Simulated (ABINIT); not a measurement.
## K2NaScF6 (Fm-3m): a self-consistent loop beyond G0W0, cycle by cycle

Aim: iterate the self-energy on K2NaScF6 (Fm-3m) and follow the gap from cycle to cycle.

Method: LDA and many-body steps on it, plane waves, in ABINIT 10.8.3.

## 1. Starting point

The structure is cubic, space group Fm-3m (No. 225). The conventional cell has a = 8.472 Å, b = 8.472 Å, c = 8.472 Å, α = 90.00°, β = 90.00°, γ = 90.00°. K has 12 F at 3.00 Å nearest. Na has 6 F at 2.25 Å nearest. Sc has 6 F at 1.98 Å nearest. Nearest to F lie 1 Sc at 1.98 Å and 1 Na at 2.25 Å and 4 K at 3.00 Å. Farther neighbours and most contacts between anions are not listed.

The cell and positions come from the Crystallography Open Database and are kept as given unless a step says otherwise.

## 2. Empty states on the mesh, 2×2×2 mesh, 247 bands

This step: ABINIT 10.8.3; DFT, LDA, plane waves, norm-conserving pseudopotentials.

The sums over transitions need many empty states on a uniform mesh; this step solves for them.

Input file run.abi:

```
acell 3*1.0 Angstrom
rprim 
  -0.000000000000 4.235850000000 4.235850000000
  4.235850000000 -0.000000000000 4.235850000000
  4.235850000000 4.235850000000 -0.000000000000
ntypat 4
znucl 19 11 21 9
natom 10
typat 1 1 2 3 4 4 4 4 4 4
xred 
  0.250000000000 0.250000000000 0.250000000000
  0.750000000000 0.750000000000 0.750000000000
  0.500000000000 0.500000000000 0.500000000000
  0.000000000000 0.000000000000 0.000000000000
  0.765800000000 0.234200000000 0.234200000000
  0.234200000000 0.765800000000 0.234200000000
  0.234200000000 0.765800000000 0.765800000000
  0.765800000000 0.234200000000 0.765800000000
  0.234200000000 0.234200000000 0.765800000000
  0.765800000000 0.765800000000 0.234200000000
pp_dirpath "pseudos"
pseudos "K.upf, Na.upf, Sc.upf, F.upf"
ecut 38
ngkpt 2 2 2
nshiftk 1
shiftk 0 0 0
kptopt 1
chksymbreak 0
iscf -2
irdden 1
istwfk *1
nband 247
nbdbuf 22
tolwfr 1e-09
nstep 60
prtvol 0
indata_prefix "in"
outdata_prefix "out"
tmpdata_prefix "tmp"
```

The run is started by

```bash
$ OMP_NUM_THREADS=1 mpirun -n 3 abinit run.abi > log
```

Numbers of over 12 decimals in the logs are rounded to 6 here.

What it wrote:

```text
.Version 10.8.3 of ABINIT. v10.8.2 released Aug 2026.

 Symmetries : space group Fm -3 m (#225); Bravais cF (face-center cubic)
[... echo of the input left out ...]
== DATASET  1 ==================================================================
-   mpi_nproc: 3, omp_nthreads: 1 (-1 if OMP is not activated)

--- !DatasetInfo
iteration_state: {dtset: 1, }
dimensions: {natom: 10, nkpt: 3, mband: 247, nsppol: 1, nspinor: 1, nspden: 1, mpw: 11575, }
cutoff_energies: {ecut:  38.0, pawecutdg:  -1.0, }
[...]
2.33359    2.36467    2.36467    2.36467    2.37683    2.37683    2.37683    2.38954
   2.39000    2.39000    2.39204    2.44469    2.44471    2.44476    2.47771    2.47816
   2.48114    2.48318    2.48435    2.48621    2.48888    2.48962    2.49486
 prteigrs : prtvol=0 or 1, do not print more k-points.

== END DATASET(S) ==============================================================
================================================================================

 -outvars: echo values of variables after computation  --------
            nband         247
             nkpt           3
          spgroup         225
 [... the other variables as echoed above ...]

 Calculation completed.
```

The job ended after 2.5 min (3 MPI ranks of Arm Neoverse V1, shared host; peak memory 0.44 GiB; 7.4 min of CPU time).

This step gave:

```yaml
gap: 6.651 eV
k_of_the_valence_top: 0, 0, 0
k_of_the_conduction_bottom: 0, 0, 0
least_direct_gap: 6.651 eV
k_points_computed: 3
lowest_point_of_the_top_converged_band_above_the_valence_top: 62.1699 eV
```

On this mesh the gap is 6.651 eV.

The density comes from a self-consistent run that is not shown.

## 3. Screening, 2×2×2 mesh, 225 bands, screening to 130.6 eV

The RPA dielectric matrix is built and inverted for each q.

This step: RPA screening on LDA, plane waves, norm-conserving pseudopotentials.

Changes to run.abi since step 2:

```diff
@@ -28,10 +28,11 @@
 chksymbreak 0
-iscf -2
-irdden 1
 istwfk *1
-nband 247
-nbdbuf 22
-tolwfr 1e-09
-nstep 60
-prtvol 0
+occopt 1
+irdwfk 1
+optdriver 3
+nband 225
+ecuteps 4.8
+inclvkb 2
+awtr 1
+symchi 1
 indata_prefix "in"
```

The run is started by

```bash
$ OMP_NUM_THREADS=1 mpirun -n 4 abinit run.abi > log
```

What it wrote:

```text
.Version 10.8.3 of ABINIT. v10.8.2 released Aug 2026.

 Symmetries : space group Fm -3 m (#225); Bravais cF (face-center cubic)
[... echo of the input left out ...]
== DATASET  1 ==================================================================
-   mpi_nproc: 4, omp_nthreads: 1 (-1 if OMP is not activated)

--- !DatasetInfo
iteration_state: {dtset: 1, }
dimensions: {natom: 10, nkpt: 3, mband: 225, nsppol: 1, nspinor: 1, nspden: 1, mpw: 11575, }
cutoff_energies: {ecut:  38.0, pawecutdg:  -1.0, }
electrons: {nelect:   8.00000000E+01, charge:   0.00000000E+00, occopt:   1.00000000E+00, tsmear:   1.00000000E-02, }

 SCREENING: Calculation of the susceptibility and dielectric matrices

 Based on a program developped by R.W. Godby, V. Olevano, G. Onida, and L. Reining.
 Incorporated in ABINIT by V. Olevano, G.-M. Rignanese, and M. Torrent.
.Using double precision arithmetic ; gwpc =  8

[... cell and pseudopotentials left out ...]
--------------------------------------------------------------------------------

 ==== K-mesh for the wavefunctions ====
 Number of points in the irreducible wedge :     3
[... list of points left out ...]
 Together with 48 symmetry operations and time-reversal symmetry
 yields     8 points in the full Brillouin Zone.

 ==== Q-mesh for the screening function ====
 Number of points in the irreducible wedge :     3
[... list of points left out ...]
 Together with 48 symmetry operations and time-reversal symmetry
 yields     8 points in the full Brillouin Zone.

 setmesh: FFT mesh size selected  =    45x   45x   45
          total number of points  =        91125

 vcoul_init : cutoff-mode = AUXILIARY_FUNCTION
 q-points for optical limit:   1
     1)      0.000010    0.000020    0.000030

- screening: taking advantage of time-reversal symmetry
- Maximum band index for partially occupied states nbvw = 40
- Remaining bands to be divided among processors   nbcw = 185
- Number of bands treated by each node ~46

 Number of electrons calculated from density =   80.0000; Expected =   80.0000
 average of density, n =  0.077990
 r_s =    1.4520
 omega_plasma =   26.9387 [eV]

 calculating chi0 at frequencies [eV] :
  1    0.000000E+00    0.000000E+00
  2    0.000000E+00    2.693869E+01

--------------------------------------------------------------------------------
  q-point number  1        q = ( 0.000000, 0.000000, 0.000000) [r.l.u.]
--------------------------------------------------------------------------------
[... chi0 elements left out ...]
 For q-point:  0.000010 0.000020 0.000030
  dielectric constant =   2.0616
  dielectric constant without local fields =   2.2748

  Average fulfillment of the sum rule on Im[epsilon] for q-point    1 :     50.99  [%]
[... wings left out ...]
  q-point number  2        q = ( 0.500000, 0.000000, 0.000000) [r.l.u.]
--------------------------------------------------------------------------------
[... chi0 elements left out ...]
  Average fulfillment of the sum rule on Im[epsilon] for q-point    2 :     55.10  [%]

 [... 1 further q-points ...]
```

Run time: 2 min. Hardware: 4 MPI ranks; peak memory 2.6 GiB; 7.8 min of CPU time.

Numbers from this step:

```yaml
eps_infinity_with_local_fields_on_this_mesh_along_the_program_s_q_direction: 2.062
the_same_without_local_fields: 2.275
plasma_frequency: 26.94 eV
plane_waves_in_the_screening_matrix: 531
```

Local fields lower ε∞ by 9 %. On a Γ-centred mesh this coarse the value itself is usually too large, while a short band sum pulls it down.

## 4. G0W0

The self-energy is evaluated for the states that the input lists, and the levels follow from it, in one-shot runs by the linearised quasiparticle equation.

This step: G0W0 on LDA, plane waves, norm-conserving pseudopotentials.

Changes to run.abi since step 3:

```diff
@@ -31,8 +31,15 @@
 irdwfk 1
-optdriver 3
+optdriver 4
 nband 225
+gwcalctyp 0
+ecutsigx 38
+symsigma 1
+nkptgw 1
+kptgw 
+  0.0000000000 0.0000000000 0.0000000000
+bdgw 
+  38 44
 ecuteps 4.8
-inclvkb 2
-awtr 1
-symchi 1
+irdscr 1
+ppmodel 1
 indata_prefix "in"
```

What it wrote:

```text
.Version 10.8.3 of ABINIT. v10.8.2 released Aug 2026.

 Symmetries : space group Fm -3 m (#225); Bravais cF (face-center cubic)
[... echo of the input left out ...]
== DATASET  1 ==================================================================
-   mpi_nproc: 4, omp_nthreads: 1 (-1 if OMP is not activated)

--- !DatasetInfo
iteration_state: {dtset: 1, }
dimensions: {natom: 10, nkpt: 3, mband: 225, nsppol: 1, nspinor: 1, nspden: 1, mpw: 11575, }
cutoff_energies: {ecut:  38.0, pawecutdg:  -1.0, }
electrons: {nelect:   8.00000000E+01, charge:   0.00000000E+00, occopt:   1.00000000E+00, tsmear:   1.00000000E-02, }

 SIGMA: Calculation of the GW corrections

 Based on a program developped by R.W. Godby, V. Olevano, G. Onida, and L. Reining.
 Incorporated in ABINIT by V. Olevano, G.-M. Rignanese, and M. Torrent.
.Using double precision arithmetic ; gwpc =  8

[... cell and pseudopotentials left out ...]
--------------------------------------------------------------------------------

 ==== K-mesh for the wavefunctions ====
 Number of points in the irreducible wedge :     3
[... list of points left out ...]
 Together with 48 symmetry operations and time-reversal symmetry
 yields     8 points in the full Brillouin Zone.

 ==== Q-mesh for screening function ====
 Number of points in the irreducible wedge :     3
[... list of points left out ...]
 Together with 48 symmetry operations and time-reversal symmetry
 yields     8 points in the full Brillouin Zone.

 vcoul_init : cutoff-mode = AUXILIARY_FUNCTION
 q-points for optical limit:   1
     1)      0.000010    0.000020    0.000030
 setmesh: FFT mesh size selected  =    64x   64x   64
          total number of points  =       262144

 Number of electrons calculated from density =   80.0000; Expected =   80.0000
 average of density, n =  0.077990
 r_s =    1.4520
 omega_plasma =   26.9387 [eV]

 === KS Band Gaps ===
  >>>> For spin  1
   Minimum direct gap =   6.6506 [eV], located at k-point      :   0.0000  0.0000  0.0000
   Fundamental gap    =   6.6506 [eV], Top of valence bands at :   0.0000  0.0000  0.0000
                                       Bottom of conduction at :   0.0000  0.0000  0.0000
 SIGMA fundamental parameters:
 PLASMON POLE MODEL  1
 number of plane-waves for SigmaX                11575
 number of plane-waves for SigmaC and W            531
 number of plane-waves for wavefunctions         11575
 number of bands                                   225
 number of independent spin polarizations            1
 number of spinorial components                      1
 number of k-points in IBZ                           3
 number of q-points in IBZ                           3
 number of symmetry operations                      48
 number of k-points in BZ                            8
 number of q-points in BZ                            8
 number of frequencies for dSigma/dE                 9
 frequency step for dSigma/dE [eV]                0.25
 number of omega for Sigma on real axis              0
 max omega for Sigma on real axis  [eV]           0.00
 zcut for avoiding poles [eV]                     0.10

 EPSILON^-1 parameters (SCR file):
 dimension of the eps^-1 matrix on file            531
 dimension of the eps^-1 matrix used               531
 number of plane-waves for wavefunctions         11575
 number of bands                                   225
 number of q-points in IBZ                           3
 number of frequencies                               2
 number of real frequencies                          1
 number of imag frequencies                          1

 matrix elements of self-energy operator (all in [eV])

 Perturbative Calculation

--- !SelfEnergy_ee
iteration_state: {dtset: 1, }
kpoint     : [   0.000,    0.000,    0.000, ]
spin       : 1
KS_gap     :    6.651
QP_gap     :   10.410
Delta_QP_KS:    3.759
data: !SigmaeeData |
     Band     E0 <VxcDFT>   SigX SigC(E0)      Z dSigC/dE  Sig(E)    E-E0       E
       38  -0.630 -22.370 -29.691   5.096   0.809  -0.236 -24.171  -1.801  -2.432
       39  -0.630 -22.370 -29.691   5.096   0.809  -0.236 -24.171  -1.801  -2.432
       40  -0.630 -22.370 -29.691   5.096   0.809  -0.236 -24.171  -1.801  -2.432
       41   6.020  -9.648  -4.723  -2.741   0.896  -0.116  -7.690   1.958   7.978
       42   6.774 -18.434 -10.215  -3.850   0.835  -0.198 -14.787   3.647  10.421
       43   6.774 -18.434 -10.215  -3.850   0.835  -0.198 -14.787   3.647  10.421
       44   6.774 -18.434 -10.215  -3.850   0.835  -0.198 -14.787   3.647  10.421

== END DATASET(S) ==============================================================
================================================================================

 -outvars: echo values of variables after computation  --------
           etotal      0.0000000000E+00
            nband         225
             nkpt           3
          spgroup         225
 [... the other variables as echoed above ...]

 Calculation completed.
```

The job ended after 23 s (4 MPI ranks; peak memory 1.9 GiB).

This step gave:

```
G0W0 gap on the points computed              : 10.41 eV
starting gap on the mesh                     : 6.651 eV
k of the valence top                         : 0, 0, 0
k of the conduction bottom                   : 0, 0, 0
Z at the valence top                         : 0.809
Z at the conduction bottom                   : 0.896
least direct G0W0 gap on the computed points : 10.41 eV
```

The gap on the mesh goes from 6.65 eV to 10.41 eV, a correction of +3.76 eV.

## 5. evGW0, cycle 1

This step: evGW0 on LDA, plane waves, norm-conserving pseudopotentials.

Changes to run.abi since step 4:

```diff
@@ -33,10 +33,14 @@
 nband 225
-gwcalctyp 0
+gwcalctyp 10
 ecutsigx 38
 symsigma 1
-nkptgw 1
+nkptgw 3
 kptgw 
   0.0000000000 0.0000000000 0.0000000000
+  0.5000000000 0.0000000000 0.0000000000
+  0.5000000000 0.5000000000 0.0000000000
 bdgw 
-  38 44
+  23 49
+  23 49
+  23 49
 ecuteps 4.8
```

What it wrote:

```text
.Version 10.8.3 of ABINIT. v10.8.2 released Aug 2026.

 Symmetries : space group Fm -3 m (#225); Bravais cF (face-center cubic)
[... echo of the input left out ...]
== DATASET  1 ==================================================================
-   mpi_nproc: 4, omp_nthreads: 1 (-1 if OMP is not activated)

--- !DatasetInfo
iteration_state: {dtset: 1, }
dimensions: {natom: 10, nkpt: 3, mband: 225, nsppol: 1, nspinor: 1, nspden: 1, mpw: 11575, }
cutoff_energies: {ecut:  38.0, pawecutdg:  -1.0, }
electrons: {nelect:   8.00000000E+01, charge:   0.00000000E+00, occopt:   1.00000000E+00, tsmear:   1.00000000E-02, }

 SIGMA: Calculation of the GW corrections

 Based on a program developped by R.W. Godby, V. Olevano, G. Onida, and L. Reining.
 Incorporated in ABINIT by V. Olevano, G.-M. Rignanese, and M. Torrent.
.Using double precision arithmetic ; gwpc =  8

[... cell and pseudopotentials left out ...]
--------------------------------------------------------------------------------

 ==== K-mesh for the wavefunctions ====
 Number of points in the irreducible wedge :     3
[... list of points left out ...]
 Together with 48 symmetry operations and time-reversal symmetry
 yields     8 points in the full Brillouin Zone.

 ==== Q-mesh for screening function ====
 Number of points in the irreducible wedge :     3
[... list of points left out ...]
 Together with 48 symmetry operations and time-reversal symmetry
 yields     8 points in the full Brillouin Zone.

 vcoul_init : cutoff-mode = AUXILIARY_FUNCTION
 q-points for optical limit:   1
     1)      0.000010    0.000020    0.000030
 setmesh: FFT mesh size selected  =    64x   64x   64
          total number of points  =       262144

 Number of electrons calculated from density =   80.0000; Expected =   80.0000
[...]
--- !SelfEnergy_ee
iteration_state: {dtset: 1, }
kpoint     : [   0.500,    0.000,    0.000, ]
spin       : 1
KS_gap     :    7.633
QP_gap     :   13.118
Delta_QP_KS:    5.485
data: !SigmaeeData |
     Band     E_DFT   <VxcDFT>   E(N-1)  <Hhartree>   SigX  SigC[E(N-1)]    Z     dSigC/dE  Sig[E(N)]  DeltaE  E(N)_pert E(N)_diago
[...]
--- !SelfEnergy_ee
iteration_state: {dtset: 1, }
kpoint     : [   0.500,    0.500,    0.000, ]
spin       : 1
KS_gap     :    7.482
QP_gap     :   12.968
Delta_QP_KS:    5.486
data: !SigmaeeData |
     Band     E_DFT   <VxcDFT>   E(N-1)  <Hhartree>   SigX  SigC[E(N-1)]    Z     dSigC/dE  Sig[E(N)]  DeltaE  E(N)_pert E(N)_diago
[...]
48     9.767   -11.349     9.767    21.116    -5.510    -2.628     0.891    -0.122    -8.488     2.861    12.628    12.978
       49     9.826   -12.040     9.826    21.866    -6.437    -2.585     0.885    -0.130    -9.371     2.669    12.496    14.320

 New Fermi energy :        9.828272E-02 Ha ,    2.674409E+00 eV

 === QP Band Gaps ===
  >>>> For spin  1
   Minimum direct gap =  11.0606 [eV], located at k-point      :   0.0000  0.0000  0.0000
   Fundamental gap    =  11.0606 [eV], Top of valence bands at :   0.0000  0.0000  0.0000
                                       Bottom of conduction at :   0.0000  0.0000  0.0000

 writing QP data on file : out_QPS

 Convergence of QP corrections
 >>>>> For spin  1 <<<<<
.  kptgw no:  1; Maximum DeltaE = (   0.000   0.000) for band index: 21
.  kptgw no:  2; Maximum DeltaE = (   2.779  -0.000) for band index: 20
.  kptgw no:  3; Maximum DeltaE = (  -2.008   0.024) for band index: 24

== END DATASET(S) ==============================================================
================================================================================

 -outvars: echo values of variables after computation  --------
           etotal      0.0000000000E+00
            nband         225
             nkpt           3
          spgroup         225
 [... the other variables as echoed above ...]

 Calculation completed.
```

Elapsed: 4.2 min, on 4 MPI ranks; peak memory 3.2 GiB.

This step gave:

```
quasiparticle gap on the points computed              : 11.06 eV
gap of the density functional on the mesh             : 6.651 eV
k of the valence top                                  : 0, 0, 0
k of the conduction bottom                            : 0, 0, 0
Z at the valence top                                  : 0.809
Z at the conduction bottom                            : 0.896
least direct quasiparticle gap on the computed points : 11.06 eV
```

Against G0W0 in ABINIT (2×2×2 mesh, 225 bands, screening to 130.6 eV, Godby-Needs plasmon pole), the gap moves by +0.651 eV. This first cycle still uses the starting levels; it takes the full correction, at all points of the mesh, and its linearised value is 10.410 eV.

## 6. evGW0, cycle 2

The corrected levels of the last cycle go back in.

Changes to run.abi since step 5:

```diff
@@ -48,2 +48,3 @@
 ppmodel 1
+irdqps 1
 indata_prefix "in"
```

What it wrote:

```text
.Version 10.8.3 of ABINIT. v10.8.2 released Aug 2026.

 Symmetries : space group Fm -3 m (#225); Bravais cF (face-center cubic)
[... echo of the input left out ...]
== DATASET  1 ==================================================================
-   mpi_nproc: 4, omp_nthreads: 1 (-1 if OMP is not activated)

--- !DatasetInfo
iteration_state: {dtset: 1, }
dimensions: {natom: 10, nkpt: 3, mband: 225, nsppol: 1, nspinor: 1, nspden: 1, mpw: 11575, }
cutoff_energies: {ecut:  38.0, pawecutdg:  -1.0, }
[...]
Convergence of QP corrections
 >>>>> For spin  1 <<<<<
.  kptgw no:  1; Maximum DeltaE = (   0.099   0.004) for band index: 26
.  kptgw no:  2; Maximum DeltaE = (   0.084   0.004) for band index: 26
.  kptgw no:  3; Maximum DeltaE = (   0.071   0.002) for band index: 27

== END DATASET(S) ==============================================================
================================================================================

 -outvars: echo values of variables after computation  --------
           etotal      0.0000000000E+00
            nband         225
             nkpt           3
          spgroup         225
 [... the other variables as echoed above ...]

 Calculation completed.
```

The job ended after 4.1 min (4 MPI ranks; peak memory 3.2 GiB).

This step gave:

* quasiparticle gap on the points computed: 10.91 eV
* gap of the density functional on the mesh: 6.651 eV
* k of the valence top: 0, 0, 0
* k of the conduction bottom: 0, 0, 0
* least direct quasiparticle gap on the computed points: 10.91 eV

Against the cycle before, the gap moves by −0.153 eV.

(Part 1 of 3 ends here.)

[Paths, hosts, dates, memory and timing lines, banners, echoed tables and standing remarks are left out of the program output.]

[Logs are printed without paths, hosts, clocks, repeated set-up lines and the standing remarks that a program may print on its own settings, such as how far it seeks lower states.]

[Runs of the session that timed out or met a known fault of the program may be left out.]

[Hosts, paths, dates, database ids (printed as entryN), source tags and the programs' standing remarks are cut or masked in the printed files.]

[G0W0 gaps are taken among the corrected bands and points alone; a level outside them can change the order at an edge.]

[Where the unnamed code stands beside ABINIT at settings called matched, ABINIT's density can come from a denser mesh and the files from another edition; pairs whose starting gaps differed by over 0.03 eV were left out, so agreement reads better than it is.]
